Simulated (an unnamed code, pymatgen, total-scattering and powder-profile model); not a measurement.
## ZnGaGeH from bulk to particle

```cif
data_sample
_cell_length_a 3.96206
_cell_length_b 3.96206
_cell_length_c 5.20025
_cell_angle_alpha 90.0000
_cell_angle_beta 90.0000
_cell_angle_gamma 120.0000
_space_group_name_H-M_alt 'P 1'
_space_group_IT_number 1
loop_
_space_group_symop_operation_xyz
  'x,y,z'
loop_
_atom_site_label
_atom_site_type_symbol
_atom_site_fract_x
_atom_site_fract_y
_atom_site_fract_z
_atom_site_occupancy
  Ge1 Ge 0.666667 0.333333 0.34514 1
  Ga1 Ga 0.000000 0.000000 0.56909 1
  Zn1 Zn 0.333333 0.666667 0.10750 1
  H1 H 0.000000 0.000000 0.88137 1
```

The structure is made up (other elements in a known structure type) and was relaxed with DFT (PBE) in that symmetry; it need not be stable.

The strongest bulk X-ray lines for comparison, Q = 2π/d in Å⁻¹: 1.208 (001), 2.194 (101), 2.417 (002), 3.032 (102), 3.172 (2 -1 0), 3.394 (2 -1 1), 3.857 (201), 3.987 (2 -1 2), 4.061 (103), 4.388 (202), 4.833 (004), 4.993 (3 -1 1), 5.153 (203), 5.168 (104).

Particles are cut from the crystal about its first atom and not relaxed, so they need not be stoichiometric, and a nominal size takes in whole layers of atoms alone. The x-ray intensity is calculated by the Debye equation, I(Q) = Σ fi fj sin(Qr)/(Qr), with B = 0.6 Å², in vacuum. Maxima above Q = 0.8 Å⁻¹ and a tenth of the highest that stand out by 2 % of it or more (shoulders and weak bumps aren't listed), 20 at most, are given as Q in Å⁻¹ (height with the highest as 100, FWHM above the lower neighbouring dip in Å⁻¹, a dash where overlap or the end of the range hides it). Those well below the first Bragg line are fringes of the particle's shape; in small particles that line itself broadens and may shift down.

A plate (diameter 19.2 Å, thickness along c 4.2 Å), Ge19Ga21Zn21H0, 61 atoms:

2.14 (78, -), 3.20 (100, 0.35), 3.87 (43, -), 5.05 (39, -), 5.48 (40, -), 6.31 (23, -).

A plate (diameter 32 Å, thickness along c 7 Å), Ge61Ga54Zn54H108, 277 atoms:

2.12 (58, -), 3.20 (100, 0.23), 3.86 (32, -), 5.02 (30, -), 5.51 (34, -), 6.35 (19, 0.20), 6.74 (15, -), 8.39 (13, -).

A plate (diameter 48 Å, thickness along c 10.5 Å), Ge381Ga270Zn270H270, 1191 atoms:

1.27 (25, 0.38), 2.15 (95, 0.26), 3.17 (100, 0.14), 3.41 (27, -), 3.85 (38, -), 4.34 (21, -), 4.99 (32, -), 5.47 (30, 0.20), 6.34 (13, -), 6.71 (14, 0.15), 7.02 (13, 0.18), 7.43 (11, -), 8.07 (10, -), 8.38 (10, -).

Another particle, a sphere, gives: 1.22 (35, 0.48), 2.18 (100, 0.35), 3.10 (85, 0.40), 3.96 (41, 0.47), 5.03 (31, -), 5.43 (29, -), 6.83 (15, 0.34), 8.14 (12, 0.40).

Q (Å⁻¹), I per atom and a bar:
```
     0.50        349 ##########
     0.69        424 ############
     0.88        168 ####
     1.07        274 #######
     1.26        341 ##########
     1.48        121 ##
     1.68        112 ##
     1.87        175 ####
     2.06        749 ########################
     2.25        933 ##############################
     2.44        302 ########
     2.63        159 ###
     2.82        290 ########
     3.01        771 ########################
     3.20        747 ########################
     3.42        295 ########
     3.61        192 ####
     3.80        328 #########
     3.99        408 ############
     4.19        285 ########
     4.38        228 ######
     4.57        151 ###
     4.76        161 ###
     4.95        295 ########
     5.14        289 ########
     5.36        289 ########
     5.55        269 #######
     5.74        212 #####
     5.93        210 #####
     6.12        188 ####
     6.31        151 ###
     6.51        128 ##
     6.70        144 ###
     6.89        153 ###
     7.08        128 ##
     7.30        131 ##
     7.49        141 ###
     7.68        113 ##
     7.87        104 #
     8.06        124 ##
     8.25        122 ##
     8.44        100 #
     8.63         98 #
     8.82         89 #
     9.02         63 
     9.24         61 
     9.43         66 
     9.62         84 #
     9.81         87 #
    10.00         67
```

**Question.** How large is it?

Scherrer's relation in Q reads D ≈ 2π × 0.9/ΔQ. The narrowest strong maximum with a readable width, at 2.18 Å⁻¹ with ΔQ = 0.35 Å⁻¹, gives 16 Å. That is rough: merged lines widen a maximum, a width read above overlapping tails runs narrow, and for a sphere the mean column length is 3/4 of the diameter; in other shapes each line measures the size along its own normal. The particle was a sphere (diameter 20 Å), Ge57Ga54Zn57H60, 228 atoms.

Small-angle scattering of one of these particles (intensity per atom):

```
Q (Å⁻¹)         I
  0.020  1.02e+05
  0.024  1.01e+05
  0.029  9.98e+04
  0.036  9.82e+04
  0.043  9.57e+04
  0.053  9.23e+04
  0.064  8.74e+04
  0.078  8.07e+04
  0.094  7.17e+04
  0.115  6.03e+04
  0.139   4.7e+04
  0.169  3.29e+04
  0.205  2.05e+04
  0.249  1.22e+04
  0.303  8.16e+03
  0.367  5.74e+03
  0.446   3.4e+03
  0.542  2.15e+03
  0.658  1.21e+03
  0.798       677
  0.969       328
  1.177       147
  1.429      66.7
```

Q: What does the Guinier range give?

ln I against Q² below Q Rg ≈ 1.1 gives Rg = 11.1 Å (from the coordinates, 11.1 Å). It is the plate (diameter 32 Å, thickness along c 7 Å).

Wall times in the study that this comes from, which may hold more runs than are used here (ZnGaGeH), all on 4 threads of Intel Xeon Platinum 8375C at 2.90GHz (Ice Lake), shared host:

| program | run | level | atoms | k-mesh | cutoff | wall time |
| --- | --- | --- | --- | --- | --- | --- |
| pymatgen | X-ray powder pattern | – | – | – | – | 1.2 s |
| unnamed code | cell relaxation | PBE | 4 | 8×8×6 | 420 eV | 25 s |

[Logs are printed without paths, hosts, clocks, repeated set-up lines and the standing remarks that a program may print on its own settings, such as how far it seeks lower states.]

[A formula made up here can match a known compound.]
